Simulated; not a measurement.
## CaTiO3 (model cell, started as cubic perovskite with Ti in the octahedra): following an unstable mode

Wanted: the energy along a soft mode of CaTiO3 (model cell, started as cubic perovskite with Ti in the octahedra) and the structure at the end.

Main program and level: unnamed code; DFT PBEsol, scalar-relativistic, plane waves, PAW; PAW set soft_1.

### 1. Set-up

Symmetry: Pm-3m, No. 221, cubic system. The conventional cell has a = 3.841 Å, b = 3.841 Å, c = 3.841 Å, α = 90.00°, β = 90.00°, γ = 90.00°. Ca has 12 O at 2.72 Å nearest. Nearest to Ti lie 6 O at 1.92 Å. O has 2 Ti at 1.92 Å and 4 Ca at 2.72 Å nearest. Farther neighbours and most contacts between anions are not listed.

Coordinates:

```cif
data_structure
_symmetry_space_group_name_H-M 'Pm-3m'
_symmetry_Int_Tables_number 221
_cell_length_a 3.8415
_cell_length_b 3.8415
_cell_length_c 3.8415
_cell_angle_alpha 90.000
_cell_angle_beta 90.000
_cell_angle_gamma 90.000
_cell_volume 56.69
loop_
_atom_site_label
_atom_site_type_symbol
_atom_site_symmetry_multiplicity
_atom_site_Wyckoff_symbol
_atom_site_fract_x
_atom_site_fract_y
_atom_site_fract_z
_atom_site_occupancy
Ca1 Ca 1 a 0.00000 0.00000 0.00000 1
Ti1 Ti 1 b 0.50000 0.50000 0.50000 1
O1 O 3 c 0.50000 0.50000 0.00000 1
```

### 2. Response at finite wavevector

The cell comes from relaxations at this level that are not shown. Stability and thermal properties need the whole zone. Linear response on a 4×4×4 q mesh gives force constants as far as a supercell of that size would, and the tensors from the zone-centre run are typed in so that the long-range dipole term is interpolated apart.

Input file input.yaml:

```yaml
crystal:
  lattice:
    - [3.8414739575, 0.0, 0.0]
    - [0.0, 3.8414739575, 0.0]
    - [0.0, 0.0, 3.8414739575]
  atoms:
    - { symbol: Ca, position: [0.0, 0.0, 0.0] }
    - { symbol: Ti, position: [0.5, 0.5, 0.5] }
    - { symbol: O, position: [0.5, 0.5, 0.0] }
    - { symbol: O, position: [0.5, 0.0, 0.5] }
    - { symbol: O, position: [0.0, 0.5, 0.5] }
kpoints:
  mp_grid: { grid: [8, 8, 8] }
hamiltonian:
  xc: pbesol
  pseudopotentials: { kind: paw, paw: { folder: soft_1 }, xc_functional: pbe }
scf:
  occupations: { method: fixed }
output:
  eigenvalues: true
phonons:
  method: dfpt
  qmesh: [4, 4, 4]
  temperatures: { t_max: 1000, t_step: 50 }
  qpath:
    path:
      - [[0.0, 0.0, 0.0], [0.0, 0.5, 0.0], [0.5, 0.5, 0.0], [0.0, 0.0, 0.0], [0.5, 0.5, 0.5], [0.0, 0.5, 0.0]]
      - [[0.5, 0.5, 0.5], [0.5, 0.5, 0.0]]
    npoints: 10
  non_analytic_term:
    high_frequency_dielectric_tensor: [[6.2775, 0.0, 0.0], [0.0, 6.2775, 0.0], [0.0, 0.0, 6.2775]]
    born_effective_charges:
      - { species: Ca, tensor: [[2.5789, 0.0, 0.0], [0.0, 2.5789, 0.0], [0.0, 0.0, 2.5789]] }
      - { species: Ti, tensor: [[7.2581, 0.0, 0.0], [0.0, 7.2581, 0.0], [0.0, 0.0, 7.2581]] }
      - { species: O, tensor: [[-2.0228, 0.0, 0.0], [0.0, -2.0228, 0.0], [0.0, 0.0, -5.7914]] }
      - { species: O, tensor: [[-2.0228, 0.0, 0.0], [0.0, -5.7914, 0.0], [0.0, 0.0, -2.0228]] }
      - { species: O, tensor: [[-5.7914, 0.0, 0.0], [0.0, -2.0228, 0.0], [0.0, 0.0, -2.0228]] }
    source: "zone-centre run at this cell"
```

The run is started by

```sh
> dft run input.yaml --threads 8 --pin off --max-ram 16384MiB --backend cpu --events-out ev --progress --plain --runs-dir out
```

Numbers of over 12 decimals in the logs are rounded to 6 here.

Output:

```text
Engine: dft, x86_64-unknown-linux-gnu
Pseudopotentials: kind: paw
Pseudopotential: Ca, paw, valence charge 10, recommended cutoff 420 eV (normal), soft_1/Ca.paw
Pseudopotential: Ti, paw, valence charge 12, recommended cutoff 420 eV (normal), soft_1/Ti.paw
Pseudopotential: O, paw, valence charge 6, recommended cutoff 420 eV (normal), soft_1/O.paw
Functional definition: PBEsol
  exchange = pbesol_x
  correlation = pbesol_c
Crystal: 5 atoms, lattice volume = 56.688 Å³
Basis set: ecut = 420 eV, 1141 PW (Γ), exchange–correlation on 54×54×54 points (8 copies of the dense FFT grid, shifted against one another)
Bands: 25, of which v1, the nominal top of the filled ones, is band 20 counted from 1 (19 counted from 0)
Symmetry: 48 space group operations
k-points: 35 of 512
Non-local potential: Ca, projectors of the file, l = 0: 3, l = 1: 2, l = 2: 2
Non-local potential: Ti, projectors of the file, l = 0: 3, l = 1: 2, l = 2: 3, l = 3: 1
Non-local potential: O, projectors of the file, l = 0: 2, l = 1: 2, l = 2: 1
PAW form: soft (Blöchl's): semilocal exchange-correlation on the pseudo side does not see the compensation charge
PAW frozen core: Ca, regenerated for the run's functional, and the local potential with it (the file was generated under x = pbe(κ = 0.804, μ = 0.219515), c = pbe(β = 0.066725))
PAW frozen core: Ti, regenerated for the run's functional, and the local potential with it (the file was generated under x = pbe(κ = 0.804, μ = 0.219515), c = pbe(β = 0.066725))
PAW frozen core: O, regenerated for the run's functional, and the local potential with it (the file was generated under x = pbe(κ = 0.804, μ = 0.219515), c = pbe(β = 0.066725))
PAW one-centre angular grid: Ca, 110 points (default); XC on 64 Gauss nodes
PAW one-centre angular grid: Ti, 590 points (default); XC on 64 Gauss nodes
PAW one-centre angular grid: O, 110 points (default); XC on 64 Gauss nodes
Initial density: superposition of atomic densities (chi_scale 0.1, normalization cell, long waves kept (reshape's long-wave potential 0.00 eV rms))
Initial wavefunctions: pseudopotential atomic-orbital guess
Functional: x = pbesol(κ = 0.804, μ = 0.123457), c = pbesol(β = 0.046)
SCF iter   1: F=—  HF=-5958.733941 eV  |F-HF|=—  |Δ(HF+E_count)|=         —  Δρ=5.74e-2  dr2=1.53e0  ethr=3.10e-3  ⟨swp⟩=4.8  Hψ=3505  notcnv=0  defer=59
preconditioner: auto → Resta (q_TF=auto, 2.574 Å⁻¹)  ε∞=5.0  [insulator: Δε(μ)=1.828 eV  Ē_g=13.510 eV  n_scr=18 (ndim 8)  ℏωp=27.0 eV  f_vac=0.000  ε∞_Penn≈5.0]
SCF iter   2: F=—  HF=-5958.437704 eV  |F-HF|=—  |Δ(HF+E_count)|=   2.96e-1  Δρ=2.77e-2  dr2=3.86e-1  ethr=3.10e-3  ⟨swp⟩=2.4  Hψ=1815  notcnv=0  defer=62
SCF iter   3: F=—  HF=-5958.419901 eV  |F-HF|=—  |Δ(HF+E_count)|=   1.78e-2  Δρ=1.45e-2  dr2=8.88e-2  ethr=9.66e-4  ⟨swp⟩=2.8  Hψ=2009  notcnv=0  defer=74
SCF iter   4: F=—  HF=-5958.412486 eV  |F-HF|=—  |Δ(HF+E_count)|=   7.41e-3  Δρ=6.57e-3  dr2=2.25e-2  ethr=2.22e-4  ⟨swp⟩=2.8  Hψ=1382  notcnv=0  defer=81
SCF iter   5: F=—  HF=-5958.411603 eV  |F-HF|=—  |Δ(HF+E_count)|=   8.83e-4  Δρ=1.96e-3  dr2=1.87e-3  ethr=5.61e-5  ⟨swp⟩=2.5  Hψ=1253  notcnv=0  defer=92
SCF iter   6: F=—  HF=-5958.412073 eV  |F-HF|=—  |Δ(HF+E_count)|=   4.70e-4  Δρ=4.26e-4  dr2=1.00e-4  ethr=4.66e-6  ⟨swp⟩=2.1  Hψ=1270  notcnv=0  defer=95
SCF iter   7: F=—  HF=-5958.412151 eV  |F-HF|=—  |Δ(HF+E_count)|=   7.79e-5  Δρ=7.31e-5  dr2=3.31e-6  ethr=2.51e-7  ⟨swp⟩=2.2  Hψ=1253  notcnv=0  defer=58
SCF iter   8: F=—  HF=-5958.412150 eV  |F-HF|=—  |Δ(HF+E_count)|=   1.59e-6  Δρ=1.11e-5  dr2=6.82e-8  ethr=8.26e-9  ⟨swp⟩=2.3  Hψ=1394  notcnv=0  defer=53
SCF iter   9: F=—  HF=-5958.412150 eV  |F-HF|=—  |Δ(HF+E_count)|=   2.95e-8  Δρ=1.52e-6  dr2=1.03e-9  ethr=1.71e-10  ⟨swp⟩=2.1  Hψ=1320  notcnv=0  defer=53
SCF iter  10: F=—  HF=-5958.412150 eV  |F-HF|=—  |Δ(HF+E_count)|=  1.99e-10  Δρ=2.05e-7  dr2=1.56e-11  ethr=2.57e-12  ⟨swp⟩=2.0  Hψ=1252  notcnv=0  defer=53
SCF iter  11: F=-5958.412150 eV  HF=-5958.412150 eV  |F-HF|=9.09e-13  |Δ(HF+E_count)|=  2.73e-12  Δρ=2.96e-8  dr2=5.50e-13  ethr=1.00e-12  ⟨swp⟩=11.0  Hψ=5211  notcnv=0
SCF 1 converged in 11 iterations: F = -5958.412150 eV  dr2 = 5.50e-13
  greatest PAW one-centre occupation: 0.998 electrons in one spin orbital (limit 2), on the Ti atom at site 1 (counted from 0), in its partial waves of l = 0
NSCF: frozen V_eff on 35 k-points
NSCF: frozen V_eff on 125 k-points
DFPT response loops at q = (0, 0, 0) (fractional): preconditioner auto → none (the input reference at scf.mixing.eps_inf says where Resta's filter doesn't serve); β = 0.50; Broyden in place of MSR1
NSCF: frozen V_eff on 400 k-points
DFPT response loops at q = (0, 0, 0.25) (fractional): preconditioner auto → Resta (q_TF=auto, 2.574 Å⁻¹)  ε∞=5.6 (no band partly filled); β = 1.00, the filter's whole step (`scf.mixing.beta` (0.50) is not read by the response loops at its default; to damp them type it under 1.00, their step now; it binds the ground state too); Broyden in place of MSR1
NSCF: frozen V_eff on 250 k-points
DFPT response loops at q = (0, 0, -0.5) (fractional): mixed as the last ones told, above
NSCF: frozen V_eff on 640 k-points
DFPT response loops at q = (0, 0.25, 0.25) (fractional): mixed as the last ones told, above
NSCF: frozen V_eff on 400 k-points
DFPT response loops at q = (0, 0.25, -0.5) (fractional): mixed as the last ones told, above
NSCF: frozen V_eff on 250 k-points
DFPT response loops at q = (0, -0.5, -0.5) (fractional): mixed as the last ones told, above
NSCF: frozen V_eff on 1024 k-points
DFPT response loops at q = (0.25, 0.25, 0.25) (fractional): mixed as the last ones told, above
NSCF: frozen V_eff on 640 k-points
DFPT response loops at q = (0.25, 0.25, -0.5) (fractional): mixed as the last ones told, above
NSCF: frozen V_eff on 400 k-points
DFPT response loops at q = (0.25, -0.5, -0.5) (fractional): mixed as the last ones told, above
NSCF: frozen V_eff on 250 k-points
DFPT response loops at q = (-0.5, -0.5, -0.5) (fractional): mixed as the last ones told, above
SCF converged after 11 iterations
Free energy (F): -5958.412150 eV
Harris-Foulkes:  -5958.412150 eV  (|F-HF|=9.09e-13)
Internal energy: -5958.412150 eV  (E = F + TS)
E sigma→0 (E₀):  -5958.412150 eV
Fermi energy:    9.386389 eV
--- Per-component energies (eV) ---
  E_band       = -275.863639
  E_kinetic    = 1039.873223
  E_local      = -2489.271646  (includes V_loc(G=0)·N_el)
  E_nonlocal   = 307.181632
  E_hartree    = 908.755889
  E_xc         = -456.940023
  E_vxc        = -579.173273  (∫ρ·V_xc dr)
  E_paw        = -2329.262140  (= ΣΔE_a)
  E_vpaw       = -371.987595  (= ΣTr[D̂ρ^β])
  E_aug_tail   = 0.002268  (compensation charges beyond the density's cutoff)
  E_ewald      = -2939.115396
  E_core_change = 0.364043  (= ΣΔE_core)
  E_smearing   = -0.000000  (= −TS)
  E_closure    = 0.000000  (closes the sum)
  Σ components = -5958.412150   (vs F -5958.412150, Δ=0.00e0)
--- Band table (eV; the first three rows and the last of 35) ---
  k-point 0: bands = [... 16 lower, 8.1539, 8.9513, 8.9513, 8.9513, 11.2801, 11.2801, 11.2801, 13.9229, ... 1 higher]
  k-point 1: bands = [... 16 lower, 8.0114, 8.4216, 8.8591, 8.8591, 11.3086, 11.6650, 11.6650, 14.0163, ... 1 higher]
  k-point 2: bands = [... 16 lower, 7.4610, 7.7002, 8.7453, 8.7453, 11.3800, 12.4422, 12.4422, 14.0695, ... 1 higher]
  k-point 34: bands = [... 16 lower, 4.9663, 9.3864, 9.3864, 9.3864, 14.0947, 14.0947, 14.0947, 15.1710, ... 1 higher]
--- Phonons (Γ-DFPT): 4 representative perturbations + reference (Σ response iterations 12) ---
  ASR residual: 1.943e-4 → 0.000e0 eV/Å²; symmetrization residual: 7.045e-6 eV/Å²
  ASR residual per site (eV/Å²): 3.82e-6 4.64e-5 1.94e-4 1.94e-4 1.94e-4
  Γ frequencies (cm⁻¹): -141.97 -141.97 -141.97 0.00 0.00 0.00 148.06 148.06 148.06 173.81 173.81 173.81 586.30 586.30 586.30
--- Phonons (arbitrary-q DFPT): 10 irreducible q on the 4×4×4 mesh ---
  q = [0.0000, 0.0000, 0.0000] (star 1, of the zone-centre solve; hermiticity 8.98e-7, symmetrization 3.28e-13): -141.97 -141.97 -141.97 -0.00 0.00 0.00 148.06 148.06 148.06 173.81 173.81 173.81 586.30 586.30 586.30
  q = [0.0000, 0.0000, 0.2500] (star 6, 9 solved perturbations in 1560 linear systems a pass and spin channel, the states on 200 of 512 k-point pairs; hermiticity 2.28e-7, symmetrization 2.71e-14): -95.31 -95.31 76.49 76.49 155.24 155.78 155.78 184.58 212.08 222.30 222.30 472.48 576.51 576.51 825.60
  q = [0.0000, 0.0000, -0.5000] (star 3, 9 solved perturbations in 975 linear systems a pass and spin channel, the states on 125 of 512 k-point pairs; hermiticity 1.88e-7, symmetrization 4.87e-14): 42.80 42.80 84.76 84.76 130.29 130.29 199.94 209.55 262.42 284.13 284.13 528.77 564.88 564.88 809.91
  q = [0.0000, 0.2500, 0.2500] (star 12, 9 solved perturbations in 2460 linear systems a pass and spin channel, the states on 320 of 512 k-point pairs; hermiticity 2.65e-7, symmetrization 2.22e-14): -94.76 -44.92 50.53 102.77 131.36 181.70 200.25 204.37 229.48 319.08 363.47 469.44 566.43 590.84 845.96
  q = [0.0000, 0.2500, -0.5000] (star 12, 15 solved perturbations on 200 of 512 k-point pairs; hermiticity 1.98e-7, symmetrization 1.13e-14): -100.51 53.58 61.25 68.49 127.01 192.08 210.00 238.33 282.13 384.66 386.74 515.98 554.35 582.38 841.31
  q = [0.0000, -0.5000, -0.5000] (star 3, 9 solved perturbations in 975 linear systems a pass and spin channel, the states on 125 of 512 k-point pairs; hermiticity 2.09e-7, symmetrization 1.40e-13): -197.19 18.64 18.64 75.84 127.31 234.04 234.04 280.00 280.00 437.67 494.95 494.95 541.60 573.82 853.36
  q = [0.2500, 0.2500, 0.2500] (star 8, 4 solved perturbations in 1376 linear systems a pass and spin channel, the states on 512 of 512 k-point pairs; hermiticity 2.25e-7, symmetrization 1.01e-13): -79.91 -79.91 -68.89 74.73 74.73 88.46 297.31 302.15 302.15 365.43 365.43 465.27 578.80 578.80 865.14
  q = [0.2500, 0.2500, -0.5000] (star 12, 9 solved perturbations in 2460 linear systems a pass and spin channel, the states on 320 of 512 k-point pairs; hermiticity 1.80e-7, symmetrization 8.72e-14): -120.98 -86.01 -59.07 68.00 73.21 96.69 298.48 311.83 374.85 382.28 404.39 501.23 565.38 571.97 865.87
  q = [0.2500, -0.5000, -0.5000] (star 6, 9 solved perturbations in 1560 linear systems a pass and spin channel, the states on 200 of 512 k-point pairs; hermiticity 1.97e-7, symmetrization 1.16e-14): -202.71 -107.94 -107.94 86.42 86.42 87.78 316.39 371.35 371.35 430.78 477.34 477.34 554.70 560.09 876.20
  q = [-0.5000, -0.5000, -0.5000] (star 1, 4 solved perturbations in 350 linear systems a pass and spin channel, the states on 125 of 512 k-point pairs; hermiticity 9.27e-8, symmetrization 7.98e-14): -208.25 -208.25 -208.25 94.87 94.87 94.87 423.85 423.85 423.85 445.77 445.77 445.77 544.91 544.91 888.63
  sum rule: each row above includes the acoustic sum rule's correction from the zone centre's row sums; it moved no ω² by more than (1.82 cm⁻¹)²
  mesh force constants: q→R imaginary residual 1.40e-18; ASR residual 1.943e-4 → 0.000e0 eV/Å²; symmetrization residual 1.776e-14 eV/Å²
  interpolated dispersion: 63 rows × 15 modes
  density of states and harmonic sums: on the 16×16×16 q-mesh, interpolated from the force constants of a 4×4×4 supercell (with the dipole–dipole term of supplied tensors)
  largest difference from the sums on the solved wave vectors: F 6.61e-2 eV, S 9.08e-5 and C_V 2.45e-5 eV/K
  zero-point energy: 0.272969 eV/cell   skipped modes (ω ≤ 0): 315, of them read as no rigid motion or as one in doubt: 312 (1.870e0 modes/cell left out, lowest -208.25 cm⁻¹)   left out of the sums: 1.25e-1 of the cell's modes: C_V's classical limit lies that fraction below 3 k_B per atom; for a crystal, a wire or a layer, F and S can be off by more, and a phonons.interpolated_qmesh denser along its periods is the remedy for the sampling
```

The job ended after 6.2 min (8 threads of Intel Xeon at 2.70GHz, shared host; peak memory 2.1 GiB).

This step gave:

```
gap on the k-mesh                                       : 1.894 eV
volume per atom                                         : 11.34 Å³
sum-rule residual before enforcement                    : 1.94e-4 eV/Å²
lowest frequency on the path                            : -208.2 cm⁻¹
point group                                             : m-3m
highest frequency on the path or at a solved wavevector : 888.6 cm⁻¹
highest optical mode at the zone centre (no LO-TO term) : 586.3 cm⁻¹
lowest optical zone-centre mode                         : -142.0 cm⁻¹
lowest mode on the q mesh (acoustic modes at Γ apart)   : -208.2 cm⁻¹
```

Frequencies (cm⁻¹) solved at each irreducible wavevector; negative means imaginary. Frequencies by wavevector, by row:

| q in reciprocal lattice units | star | mode 1 | mode 2 | mode 3 | mode 4 | mode 13 | mode 14 | mode 15 |
| --- | --- | --- | --- | --- | --- | --- | --- | --- |
| 0 0 0 | 1 | -142 | -142 | -142 | 0 | 586.3 | 586.3 | 586.3 |
| 0 0 0.25 | 6 | -95.3 | -95.3 | 76.5 | 76.5 | 576.5 | 576.5 | 825.6 |
| 0 0 -0.5 | 3 | 42.8 | 42.8 | 84.8 | 84.8 | 564.9 | 564.9 | 809.9 |
| 0 0.25 0.25 | 12 | -94.8 | -44.9 | 50.5 | 102.8 | 566.4 | 590.8 | 846 |
| 0 0.25 -0.5 | 12 | -100.5 | 53.6 | 61.2 | 68.5 | 554.4 | 582.4 | 841.3 |
| 0 -0.5 -0.5 | 3 | -197.2 | 18.6 | 18.6 | 75.8 | 541.6 | 573.8 | 853.4 |
| 0.25 0.25 0.25 | 8 | -79.9 | -79.9 | -68.9 | 74.7 | 578.8 | 578.8 | 865.1 |
| 0.25 0.25 -0.5 | 12 | -121 | -86 | -59.1 | 68 | 565.4 | 572 | 865.9 |
| 0.25 -0.5 -0.5 | 6 | -202.7 | -107.9 | -107.9 | 86.4 | 554.7 | 560.1 | 876.2 |
| -0.5 -0.5 -0.5 | 1 | -208.2 | -208.2 | -208.2 | 94.9 | 544.9 | 544.9 | 888.6 |

Interpolated from a 4×4×4 q mesh, with the LO-TO term (at Γ the limit along the path; where Γ stands inside the path, tables give the limit on arrival). The phonon branches at the labelled points (cm⁻¹):

| point | branch 1 | branch 2 | branch 3 | branch 4 | branch 12 | branch 13 | branch 14 | branch 15 |
| --- | --- | --- | --- | --- | --- | --- | --- | --- |
| Γ | -142 | -142 | 0 | 0 | 429 | 586 | 586 | 830 |
| halfway | -95 | -95 | 76 | 76 | 472 | 576 | 576 | 826 |
| X | 43 | 43 | 85 | 85 | 529 | 565 | 565 | 810 |
| halfway | -100 | 54 | 61 | 68 | 516 | 554 | 582 | 841 |
| M | -197 | 19 | 19 | 76 | 495 | 542 | 574 | 853 |
| halfway | -95 | -45 | 50 | 103 | 469 | 566 | 591 | 846 |
| Γ | -142 | -142 | 0 | 0 | 429 | 586 | 586 | 830 |
| halfway | -80 | -80 | -69 | 75 | 465 | 579 | 579 | 865 |
| R | -208 | -208 | -208 | 95 | 446 | 545 | 545 | 889 |
| halfway | -121 | -86 | -59 | 68 | 501 | 565 | 572 | 866 |
| X | 43 | 43 | 85 | 85 | 529 | 565 | 565 | 810 |
| jump to R | -208 | -208 | -208 | 95 | 446 | 545 | 545 | 889 |
| halfway | -203 | -108 | -108 | 86 | 477 | 555 | 560 | 876 |
| M | -197 | 19 | 19 | 76 | 495 | 542 | 574 | 853 |

Symmetry leaves 10 wavevectors to solve. The lowest mode among them, the acoustic zeros apart, lies at q = (-0.5, -0.5, -0.5) and is imaginary, 208.2i cm⁻¹, so the energy falls along it.

### 3. The mode frozen in, largest atomic shift 0 Å

The mode followed lies at q = (0.25, -0.5, -0.5) with frequency 202.7i cm⁻¹, one of the unstable modes though not the softest. At small amplitude the distorted cell has space group no. 140 by a symmetry search on the positions. The undistorted cell that holds it gives the zero of energy on the same k mesh.

System of this step: CaTiO3 (model cell, started as cubic perovskite with Ti in the octahedra). Symmetry: Pm-3m, No. 221, cubic system. Conventional cell: a = 3.841 Å, b = 3.841 Å, c = 3.841 Å, α = 90.00°, β = 90.00°, γ = 90.00°. Nearest to Ca lie 12 O at 2.72 Å. Nearest to Ti lie 6 O at 1.92 Å. Nearest to O lie 2 Ti at 1.92 Å and 4 Ca at 2.72 Å. O has 2 Ti at 1.92 Å and 4 Ca at 2.72 Å nearest. Farther neighbours and most contacts between anions are not listed.

Input file input.yaml:

```yaml
crystal:
  lattice:
    - [0.0, -3.8414739575, -3.8414739575]
    - [0.0, -3.8414739575, 3.8414739575]
    - [-7.6829479151, -3.8414739575, 0.0]
  atoms:
    - { symbol: Ca, position: [0.0, 0.0, 0.0] }
    - { symbol: Ca, position: [0.5, 0.5, 0.0] }
    - { symbol: Ca, position: [0.75, 0.75, 0.5] }
    - { symbol: Ca, position: [0.25, 0.25, 0.5] }
    - { symbol: Ti, position: [0.375, 0.875, 0.25] }
    - { symbol: Ti, position: [0.875, 0.375, 0.25] }
    - { symbol: Ti, position: [0.125, 0.625, 0.75] }
    - { symbol: Ti, position: [0.625, 0.125, 0.75] }
    - { symbol: O, position: [0.125, 0.125, 0.25] }
    - { symbol: O, position: [0.625, 0.625, 0.25] }
    - { symbol: O, position: [0.875, 0.875, 0.75] }
    - { symbol: O, position: [0.375, 0.375, 0.75] }
    - { symbol: O, position: [0.625, 0.125, 0.25] }
    - { symbol: O, position: [0.125, 0.625, 0.25] }
    - { symbol: O, position: [0.375, 0.875, 0.75] }
    - { symbol: O, position: [0.875, 0.375, 0.75] }
    - { symbol: O, position: [0.25, 0.75, 0.5] }
    - { symbol: O, position: [0.75, 0.25, 0.5] }
    - { symbol: O, position: [0.0, 0.5, 1.0] }
    - { symbol: O, position: [0.5, 0.0, 1.0] }
kpoints:
  mp_grid: { grid: [6, 6, 6] }
hamiltonian:
  xc: pbesol
  pseudopotentials: { kind: paw, paw: { folder: soft_1 }, xc_functional: pbe }
scf:
  occupations: { method: gaussian, width: 0.02 }
output:
  forces: true
  stress: true
  eigenvalues: true
```

Output:

```text
[...]
Crystal: 20 atoms, lattice volume = 226.753 Å³
Basis set: ecut = 420 eV, 4457 PW (Γ), exchange–correlation on 80×80×120 points (8 copies of the dense FFT grid, shifted against one another)
Bands: 100, of which v1, the nominal top of the filled ones, is band 80 counted from 1 (79 counted from 0)
Symmetry: 64 space group operations
[...]
k-points: 30 of 216
[...]
k-point 0: bands = [... 76 lower, 8.9513, 8.9513, 9.3352, 9.3352, 11.2801, 11.2801, 11.2801, 11.4873, ... 9 higher]
  k-point 1: bands = [... 76 lower, 9.0360, 9.0360, 9.3101, 9.3607, 11.2931, 11.4637, 11.4637, 11.4725, ... 9 higher]
  k-point 2: bands = [... 76 lower, 9.2921, 9.2964, 9.2964, 9.3795, 11.3292, 11.4326, 11.9086, 11.9086, ... 9 higher]
  k-point 29: bands = [... 76 lower, 8.4585, 8.5475, 9.0248, 9.2233, 11.6466, 12.0421, 12.9765, 13.2942, ... 9 higher]
[key lines of the parts left out:]
SCF converged after 9 iterations
Free energy (F): -23833.648543 eV
Fermi energy:    10.333235 eV
P = ⅓ Tr σ = -0.0045 GPa (-0.045 kbar)
```

Run time: 12 s. Hardware: 8 threads; peak memory 1.5 GiB; 86 s of CPU time.

Numbers from this step:

| Quantity | Value |
| --- | --- |
| pressure | -0.004520 GPa |
| energy from the undistorted cell | 0 meV/atom |

At this level the gap is 1.89 eV on the k-mesh of the self-consistent run, which can miss the band edges.

(Part 1 of 2 ends here.)

[Logs are printed without paths, hosts, clocks, repeated set-up lines and the standing remarks that a program may print on its own settings, such as how far it seeks lower states.]

[Hosts, paths, dates, database ids (printed as entryN), source tags and the programs' standing remarks are cut or masked in the printed files.]
